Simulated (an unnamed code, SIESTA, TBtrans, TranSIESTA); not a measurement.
# Transport through 5 layers of CaO(001) between Ta(100) leads (relaxed at zero bias, lead layers held), part 4 of 5

Aim: how much does the transmission of 5 layers of CaO(001) between Ta(100) leads (relaxed at zero bias, lead layers held) hang on the level of theory? The current runs along the third cell vector; the first and last atoms are layers of the leads.

SIESTA 5.4.2, the unnamed code, TranSIESTA 5.4.2 and TBtrans 5.4.2; PBE, numerical atomic orbitals (DZP), PseudoDojo norm-conserving files converted to PSML; other levels are named step by step (the session's first sound run).

So far. Step 4 (One principal layer of the lead): SIESTA lists orbital radii in bohr. The longest on the lead's atoms, 6.78 bohr, is 3.59 Å, so two such orbitals overlap up to 7.17 Å; the nearest atoms of layers two apart are 8.63 Å apart. The projectors of the pseudopotentials let the Hamiltonian reach a little farther than the overlap. Step 5 (Self-consistent junction, 0 V, case PBE, DZP): The open region is not held to a fixed charge; it ends 6.7e-4 electron over neutrality, which is small.

## Step 6: T(E) at 0 V, case PBE, DZP

This step: PBE, numerical atomic orbitals (DZP), PseudoDojo norm-conserving files converted to PSML; open system by non-equilibrium Green functions (TBtrans 5.4.2).

With the Hamiltonian fixed, the transmission follows on an energy grid along the real axis; no further self-consistency is needed.

TBT.fdf reads:

```
TS.Voltage 0 eV
%block TBT.k
  16 0 0 0.0
  0 16 0 0.0
  0 0 1 0.0
%endblock TBT.k
%block TBT.Contour.line
  from -1.02 eV to 1.02 eV
  delta 0.04 eV
  method mid-rule
%endblock TBT.Contour.line
TBT.T.Bulk true
TBT.DOS.Gf true
TBT.T.Eig 0
TBT.Elecs.Eta 0.0001 eV
%include DEV.fdf
```

Command:

```
$ OMP_NUM_THREADS=1 mpirun -n 4 tbtrans TBT.fdf > dzp.tbt0.out
```

The program printed:

```text
[set-up: chosen lines alone; mixer, timer, moment and ruler lines and repeats of a warning are left out throughout]
                           *  WELCOME TO TBtrans  *
reinit: Reading from file TBT.fdf
reinit: System Label: DEV
tbt: Number of transport k-points = 130
tbt: Electronic temperature (reference)             =  300.0000 K
tbt: No applied bias
tbt:           >> Electrodes <<
tbt: >> Left
tbt:   Chemical shift                               =    0.000000 eV
tbt:   Electronic temperature                       =  300.000000 K
tbt:   Electrode self-energy imaginary Eta          =  0.1000E-03 eV
tbt: >> Right
tbt:   Chemical shift                               =    0.000000 eV
tbt:   Electronic temperature                       =  300.000000 K
tbt:   Electrode self-energy imaginary Eta          =  0.1000E-03 eV
ts:              >> TBtrans contour <<
 Left principal cell is perfect!
 Right principal cell is perfect!
Region (15): [A]-device
  [ 5 -- 19 ]
  [ 1 -- 4 ]
  [ 20 -- 23 ]
  [ 16 -- 19 ]
Region (4): [TRI] device region
tbt: Estimated file size of DEV.TBT.nc: 9.115 MB
[...]
Currents (ensure entire Fermi function window):
Left -> Right, V [V] / I [A]:  0.00000     V /  0.00000     A
Left -> Right, V [V] / P [W]:  0.00000     V /  0.00000     W
```

Hardware: 4 MPI ranks of Arm Neoverse V1, shared host.

This step gave:

* transmission at the Fermi level: 3.72e-5
* open channels of the lead: 2.557
* conductance: 2.53e-5 G₀
* conductance per area: 1.78e10 S/m²

One spin. Transmission against energy, zero at the Fermi level:

energy (eV), log10 transmission and a bar from the least value:
```
   -1.000       -5.0 #
   -0.920       -4.7 ####
   -0.800       -5.1 
   -0.720       -5.1 
   -0.600       -5.0 #
   -0.520       -4.7 ####
   -0.440       -5.1 
   -0.320       -4.4 ######
   -0.240       -4.9 ##
   -0.160       -4.9 #
   -0.040       -4.8 ###
    0.000       -4.4 ######
    0.040       -4.6 ####
    0.160       -4.5 #####
    0.240       -4.3 #######
    0.320       -4.2 ########
    0.440       -3.2 ################
    0.520       -2.3 ########################
    0.560       -2.0 ##########################
    0.600       -2.3 #######################
    0.680       -1.8 ############################
    0.720       -3.1 #################
    0.800       -4.1 ########
    0.920       -1.7 ############################
    1.000       -1.5 ##############################
```

At the mean Fermi level; k in fractions of b1, b2. Transmission by k, the first 40 of 130 rows:

```
     k1      k2    weight         t
-0.4375       0  0.007812   5.37e-7
 -0.375       0  0.007812   4.54e-7
-0.3125       0  0.007812   2.20e-6
  -0.25       0  0.007812   1.27e-6
-0.1875       0  0.007812   1.72e-4
 -0.125       0  0.007812   1.58e-4
-0.0625       0  0.007812   2.02e-6
      0       0  0.003906  1.13e-13
    0.5       0  0.003906   6.09e-7
-0.4375  0.0625  0.007812   5.70e-7
 -0.375  0.0625  0.007812   6.09e-7
-0.3125  0.0625  0.007812   3.19e-6
  -0.25  0.0625  0.007812   7.78e-7
-0.1875  0.0625  0.007812   2.45e-5
 -0.125  0.0625  0.007812   7.81e-4
-0.0625  0.0625  0.007812  1.32e-10
      0  0.0625  0.007812   2.02e-6
 0.0625  0.0625  0.007812  1.32e-10
  0.125  0.0625  0.007812   7.81e-4
 0.1875  0.0625  0.007812   2.45e-5
   0.25  0.0625  0.007812   7.78e-7
 0.3125  0.0625  0.007812   3.19e-6
  0.375  0.0625  0.007812   6.09e-7
 0.4375  0.0625  0.007812   5.70e-7
    0.5  0.0625  0.007812   4.91e-7
-0.4375   0.125  0.007812   1.61e-6
 -0.375   0.125  0.007812   1.43e-6
-0.3125   0.125  0.007812   2.12e-8
  -0.25   0.125  0.007812   1.80e-7
-0.1875   0.125  0.007812   1.08e-5
 -0.125   0.125  0.007812   4.97e-5
-0.0625   0.125  0.007812   7.81e-4
      0   0.125  0.007812   1.58e-4
 0.0625   0.125  0.007812   7.81e-4
  0.125   0.125  0.007812   4.97e-5
 0.1875   0.125  0.007812   1.08e-5
   0.25   0.125  0.007812   1.80e-7
 0.3125   0.125  0.007812   2.12e-8
  0.375   0.125  0.007812   1.43e-6
 0.4375   0.125  0.007812   1.61e-6
```

Mulliken DOS an atom, one spin over height of the atomic layer and energy from the Fermi level.

log10 of the mean of each cell in states/eV. Values, 12 rows by 10 columns:
```
-0.7 -0.3 -1.8 -1.8 -1.8 -1.9 -1.9 -0.4 -0.9 -0.8
-0.6  0.2 -1.4 -2.0 -2.1 -2.0 -1.5  0.2 -0.4 -0.3
-0.6  0.1 -1.4 -1.8 -1.8 -1.8 -1.6 -0.1 -0.6 -0.5
-0.6  0.0 -1.5 -2.4 -2.7 -2.5 -1.7 -0.3 -0.7 -0.5
-0.6 -0.4 -1.8 -3.1 -3.5 -3.1 -1.8 -0.4 -0.7 -0.5
-0.5 -0.4 -1.7 -3.1 -3.7 -3.2 -1.7 -0.4 -0.5 -0.4
-0.4 -0.3 -1.6 -3.0 -3.7 -3.1 -1.6 -0.4 -0.5 -0.3
-0.3 -0.2 -1.5 -2.8 -3.6 -2.9 -1.6 -0.3 -0.3 -0.2
-0.3 -0.2 -1.5 -2.7 -3.7 -2.8 -1.6 -0.3 -0.3 -0.2
-0.3 -0.3 -1.6 -3.0 -3.9 -2.8 -1.5 -0.3 -0.3 -0.2
-0.3 -0.3 -1.6 -3.0 -4.0 -3.0 -1.6 -0.3 -0.3 -0.2
-0.3 -0.2 -1.6 -3.3 -4.0 -3.1 -1.6 -0.2 -0.2 -0.2
```
Columns: height of the atomic layer (Å) from 7.48 to 26.6 (not evenly spaced); rows upwards: energy from the Fermi level (eV) from -1 to 1.

One spin. Open channels of the lead against energy, zero at the Fermi level:

energy (eV), open channels of the lead and a bar from the least value:
```
   -1.000       2.18 #################
   -0.960       2.18 #################
   -0.880       2.10 ################
   -0.840       2.24 ##################
   -0.800       2.18 #################
   -0.720       2.21 #################
   -0.680       2.31 ##################
   -0.640       2.24 ##################
   -0.560       2.34 ###################
   -0.520       2.38 ###################
   -0.440       2.63 #######################
   -0.400       2.73 ########################
   -0.360       2.85 ##########################
   -0.280       3.20 ##############################
   -0.240       3.01 ############################
   -0.200       2.88 ##########################
   -0.120       2.78 #########################
   -0.080       2.70 #######################
   -0.040       2.57 ######################
    0.000       2.56 ######################
    0.040       2.56 ######################
    0.080       2.40 ####################
    0.120       2.26 ##################
    0.200       2.04 ###############
    0.240       2.00 ##############
    0.280       1.96 ##############
    0.360       1.95 ##############
    0.400       1.93 ##############
    0.440       1.78 ###########
    0.520       1.62 #########
    0.560       1.46 #######
    0.640       1.31 #####
    0.680       1.14 ###
    0.720       1.04 ##
    0.800       0.96 #
    0.840       0.96 #
    0.880       0.99 #
    0.960       0.93 
    1.000       0.90
```

One spin; device region. Table of density of states, device by energy, zero at the Fermi level; read off at these points:

```
energy (eV)  density of states, device (states/eV)
     -1.000                                   2.92
     -0.920                                   3.69
     -0.880                                   2.95
     -0.800                                   2.61
     -0.720                                   2.74
     -0.640                                   2.43
     -0.600                                   2.84
     -0.520                                   3.50
     -0.440                                   2.59
     -0.360                                   2.77
     -0.320                                   3.14
     -0.240                                   2.79
     -0.160                                   2.43
     -0.120                                   2.30
     -0.040                                   2.06
      0.000                                   2.03
      0.040                                   1.99
      0.120                                   1.71
      0.160                                   1.63
      0.240                                   1.49
      0.320                                   1.50
      0.360                                   1.40
      0.440                                   4.31
      0.520                                   2.24
      0.560                                   2.50
      0.600                                   1.55
      0.640                                   2.63
      0.680                                   9.45
      0.720                                   9.41
      0.800                                   2.02
      0.880                                   1.72
      0.920                                   2.17
      1.000                                   1.07
```

The conductance is 2.5e-5 G0. That is a thermal mean; T at the Fermi level itself gives 3.7e-5 G0, and T(E) is not smooth near it. By hand: With G0 = 2e²/h = 77.48 µS, G = 2.5e-5 × 77.48 µS = 0.00196 µS, a resistance of 511 MΩ a cell. Per area that is a resistance of 56.3 Ω µm². The largest transmission lies at k = (-0.12, 0.06), 7.8e-4.

## Step 7: Self-consistent junction, 0 V, case basis TZP

This step: PBE, numerical atomic orbitals (TZP), PseudoDojo norm-conserving files converted to PSML; open system by non-equilibrium Green functions (TranSIESTA 5.4.2).

Changed here: basis TZP. A smaller basis is cheaper as a rule and a larger one more complete; the conductance shows what that is worth. The electrode was run again at this level first.

DEV.fdf reads:

```
SystemLabel DEV
NumberOfAtoms 23
NumberOfSpecies 3
%block ChemicalSpeciesLabel
  1 73 Ta
  2 8 O
  3 20 Ca
%endblock ChemicalSpeciesLabel
LatticeConstant 1.0 Ang
%block LatticeVectors
  3.320000 0.000000 0.000000
  0.000000 3.320000 0.000000
  0.000000 0.000000 34.080000
%endblock LatticeVectors
AtomicCoordinatesFormat Ang
%block AtomicCoordinatesAndAtomicSpecies
  0.000000 0.000000 0.830000 1
  1.660000 1.660000 2.490000 1
  0.000000 0.000000 4.150000 1
  1.660000 1.660000 5.810000 1
  0.000000 -0.000000 7.484568 1
  1.660000 1.660000 8.871327 1
  1.660000 1.660000 11.204460 2
  0.000000 0.000000 11.148776 3
  0.000000 0.000000 13.694876 2
  1.660000 1.660000 13.698625 3
  1.660000 1.660000 16.207404 2
  0.000000 0.000000 16.208378 3
  0.000000 -0.000000 18.719322 2
  1.660000 1.660000 18.714918 3
  1.660000 1.660000 21.199784 2
  -0.000000 0.000000 21.256891 3
  1.660000 1.660000 23.535647 1
  0.000000 -0.000000 24.924053 1
  1.660000 1.660000 26.611900 1
  0.000000 0.000000 28.270000 1
  1.660000 1.660000 29.930000 1
  0.000000 0.000000 31.590000 1
  1.660000 1.660000 33.250000 1
%endblock AtomicCoordinatesAndAtomicSpecies
XC.Functional GGA
XC.Authors PBE
PAO.BasisSize TZP
PAO.EnergyShift 0.01 Ry
PAO.SplitNorm 0.15
Mesh.Cutoff 300 Ry
ElectronicTemperature 300 K
Spin non-polarized
MaxSCFIterations 200
SCF.MustConverge true
SCF.DM.Tolerance 0.002
SCF.H.Tolerance 0.03 eV
TS.SCF.DM.Tolerance 0.0001
TS.SCF.H.Tolerance 2.205e-04 Ry
SCF.Mixer.Method Pulay
SCF.Mixer.Weight 0.05
SCF.Mixer.History 10
WriteMullikenPop 1
%block kgrid.MonkhorstPack
  8 0 0 0.0
  0 8 0 0.0
  0 0 2 0.0
%endblock kgrid.MonkhorstPack
%block TS.Elecs
  Left
  Right
%endblock TS.Elecs
%block TS.Elec.Left
  HS ELEC.TSHS
  DM-init bulk
  chemical-potential Left
  semi-inf-direction -A3
  electrode-position 1
  bulk true
  Eta 0.0001 eV
  Out-of-core true
  tbt.Out-of-core false
%endblock TS.Elec.Left
%block TS.Elec.Right
  HS ELEC.TSHS
  DM-init bulk
  chemical-potential Right
  semi-inf-direction +A3
  electrode-position end -1
  bulk true
  Eta 0.0001 eV
  Out-of-core true
  tbt.Out-of-core false
%endblock TS.Elec.Right
%block TS.ChemPots
  Left
  Right
%endblock TS.ChemPots
%block TS.ChemPot.Left
  mu V/2
  contour.eq
    begin
      C-Left
      T-Left
    end
%endblock TS.ChemPot.Left
%block TS.Contour.C-Left
  part circle
  from -90.0 eV + V/2 to -10 kT + V/2
  points 40
  method g-legendre
%endblock TS.Contour.C-Left
%block TS.Contour.T-Left
  part tail
  from prev to inf
  points 10
  method g-fermi
%endblock TS.Contour.T-Left
%block TS.ChemPot.Right
  mu -V/2
  contour.eq
    begin
      C-Right
      T-Right
    end
%endblock TS.ChemPot.Right
%block TS.Contour.C-Right
  part circle
  from -90.0 eV - V/2 to -10 kT - V/2
  points 40
  method g-legendre
%endblock TS.Contour.C-Right
%block TS.Contour.T-Right
  part tail
  from prev to inf
  points 10
  method g-fermi
%endblock TS.Contour.T-Right
TS.Elecs.Neglect.Principal true
TS.Contours.Eq.Pole 2.5 eV
%block TS.Contours.nEq
  neq
%endblock TS.Contours.nEq
%block TS.Contour.nEq.neq
  part line
  from -|V|/2 - 5 kT to |V|/2 + 5 kT
  delta 0.02 eV
  method mid-rule
%endblock TS.Contour.nEq.neq
Diag.ParallelOverK true
SaveElectrostaticPotential true
DM.UseSaveDM true
SolutionMethod transiesta
TS.Voltage 0 eV
TS.SCF.dQ.Converge false
TS.Contours.nEq.Eta 0.005 eV
```

Command:

```
$ OMP_NUM_THREADS=1 mpirun -n 4 siesta DEV.fdf > tzp.scf0.out
```

The program printed:

```text
[...]
initatomlists: Number of atoms, orbitals, and projectors:     23   460   571
siesta: k-grid: Number of k-points = 77
ts: Voltage                                         =    0.0000 Volts
Attempting to read DM, EDM from TSDE file... Failed...
Attempting to read DM from file... Failed...
InitMesh: MESH = 36 x 36 x 360 = 466560
[...]
iscf     Eharris(eV)        E_KS(eV)     FreeEng(eV)     dDmax    Ef(eV) dHmax(eV)
[...]
ts-scf:   35   -35242.860501   -35242.862063   -35242.862063  0.000059 -3.673769  0.008540
[...]
ts-scf:   37   -35242.854530   -35242.859388   -35242.859388  0.000338 -3.673769  0.002955
ts-q:   143.352    49.925     1.626    49.925     2.099  0.204E-02
ts-scf:   38   -35242.856317   -35242.857851   -35242.857851  0.000031 -3.673769  0.002556
[...]
SCF Convergence by DM+H criterion
max |DM_out - DM_in|         :     0.0000307763
max |H_out - H_in|      (eV) :     0.0025557788
     Q(TS) - Q(dev)          :     0.0020449195
SCF cycle converged after 38 iterations
Total charge                  [Q]  :    249.00204
Excess charge                [dQ]  :  2.04492E-03
siesta:         Total =  -30541.404918
siesta:         Fermi =      -3.673769
Job completed
```

The open region is not held to a fixed charge; it ends 0.0020 electron over neutrality, which is small.

## Step 8: Transmission at zero bias, case basis TZP

This step: PBE, numerical atomic orbitals (TZP), PseudoDojo norm-conserving files converted to PSML; open system by non-equilibrium Green functions (TBtrans 5.4.2).

TBT.fdf is that of step 6.

Command:

```
$ OMP_NUM_THREADS=1 mpirun -n 4 tbtrans TBT.fdf > tzp.tbt0.out
```

The program printed:

```text
[set-up: chosen lines alone; mixer, timer, moment and ruler lines and repeats of a warning are left out throughout]
                           *  WELCOME TO TBtrans  *
reinit: Reading from file TBT.fdf
reinit: System Label: DEV
tbt: Number of transport k-points = 130
tbt: Electronic temperature (reference)             =  300.0000 K
tbt: No applied bias
tbt:           >> Electrodes <<
tbt: >> Left
tbt:   Chemical shift                               =    0.000000 eV
tbt:   Electronic temperature                       =  300.000000 K
[...]
tbt:   Chemical shift                               =    0.000000 eV
tbt:   Electronic temperature                       =  300.000000 K
tbt:   Electrode self-energy imaginary Eta          =  0.1000E-03 eV
ts:              >> TBtrans contour <<
 Left principal cell is perfect!
 Right principal cell is perfect!
Region (15): [A]-device
  [ 5 -- 19 ]
  [ 1 -- 4 ]
  [ 20 -- 23 ]
  [ 16 -- 19 ]
Region (3): [TRI] device region
tbt: Estimated file size of DEV.TBT.nc: 11.720 MB
[...]
Currents (ensure entire Fermi function window):
Left -> Right, V [V] / I [A]:  0.00000     V /  0.00000     A
Left -> Right, V [V] / P [W]:  0.00000     V /  0.00000     W
```

One spin. Transmission against energy, zero at the Fermi level:

energy (eV), log10 transmission and a bar from the least value:
```
   -1.000       -5.1 
   -0.960       -5.0 #
   -0.880       -5.0 #
   -0.840       -5.1 
   -0.800       -4.9 #
   -0.720       -5.0 #
   -0.680       -4.9 ##
   -0.640       -4.8 ###
   -0.560       -5.0 #
   -0.520       -4.2 ########
   -0.440       -5.0 #
   -0.400       -4.9 ##
   -0.360       -4.6 ####
   -0.280       -4.6 ####
   -0.240       -4.6 ####
   -0.200       -4.8 ###
   -0.120       -4.8 ###
   -0.080       -4.8 ###
   -0.040       -4.7 ####
    0.000       -4.4 ######
    0.040       -4.6 ####
    0.080       -4.5 #####
    0.120       -4.5 #####
    0.200       -4.3 ######
    0.240       -4.3 #######
    0.280       -4.1 #########
    0.360       -4.0 #########
    0.400       -3.7 ############
    0.440       -3.1 ################
    0.520       -2.2 ########################
    0.560       -2.0 ##########################
    0.640       -2.7 ####################
    0.680       -1.8 ###########################
    0.720       -3.1 ################
    0.800       -4.2 ########
    0.840       -4.0 #########
    0.880       -3.1 #################
    0.960       -1.5 ##############################
    1.000       -1.5 ##############################
```

The conductance is 3.1e-5 G0, 22 % over that of the case PBE, DZP. That is a thermal mean; T at the Fermi level itself gives 4.4e-5 G0, and T(E) is not smooth near it. Per area that is a resistance of 46.0 Ω µm².

## Step 9: Self-consistent junction, 0 V, case functional LDA

This step: LDA, numerical atomic orbitals (DZP), PseudoDojo norm-conserving files converted to PSML; open system by non-equilibrium Green functions (TranSIESTA 5.4.2).

Changed here: functional LDA. The functional moves the levels of the channel against the Fermi level. The electrode was run again at this level first.

DEV.fdf: that of step 7 with these lines changed.

```diff
@@ -40,5 +40,5 @@
 %endblock AtomicCoordinatesAndAtomicSpecies
-XC.Functional GGA
-XC.Authors PBE
-PAO.BasisSize TZP
+XC.Functional LDA
+XC.Authors PW92
+PAO.BasisSize DZP
 PAO.EnergyShift 0.01 Ry
```

Command:

```
$ OMP_NUM_THREADS=1 mpirun -n 4 siesta DEV.fdf > lda.scf0.out
```

The program printed:

```text
[...]
initatomlists: Number of atoms, orbitals, and projectors:     23   357   571
siesta: k-grid: Number of k-points = 77
ts: Voltage                                         =    0.0000 Volts
Attempting to read DM, EDM from TSDE file... Failed...
Attempting to read DM from file... Failed...
InitMesh: MESH = 36 x 36 x 360 = 466560
[...]
iscf     Eharris(eV)        E_KS(eV)     FreeEng(eV)     dDmax    Ef(eV) dHmax(eV)
[...]
ts-scf:   33   -35221.079628   -35221.071283   -35221.071283  0.000275 -3.877399  0.005672
[...]
ts-scf:   35   -35221.072591   -35221.073748   -35221.073748  0.000144 -3.877399  0.002883
ts-q:   143.452    50.025     1.528    50.025     1.997  0.197E-02
ts-scf:   36   -35221.075464   -35221.074606   -35221.074606  0.000030 -3.877399  0.001397
[...]
SCF Convergence by DM+H criterion
max |DM_out - DM_in|         :     0.0000298823
max |H_out - H_in|      (eV) :     0.0013972310
     Q(TS) - Q(dev)          :     0.0019666935
SCF cycle converged after 36 iterations
Total charge                  [Q]  :    249.00197
Excess charge                [dQ]  :  1.96669E-03
siesta:         Total =  -30553.567557
siesta:         Fermi =      -3.877399
Job completed
```

The open region is not held to a fixed charge; it ends 0.0020 electron over neutrality, which is small. The largest force on an atom between the electrode layers and over 3 Å from them is 1.7 eV/Å.

(Continued in part 5 of 5.)

[Logs are printed without paths, hosts, clocks, repeated set-up lines and the standing remarks that a program may print on its own settings, such as how far it seeks lower states.]

[Hosts, paths, dates, database ids (printed as entryN), source tags and the programs' standing remarks are cut or masked in the printed files.]

[The hand estimate by Mott's formula is printed only where it lies within 25 % of the full integral.]
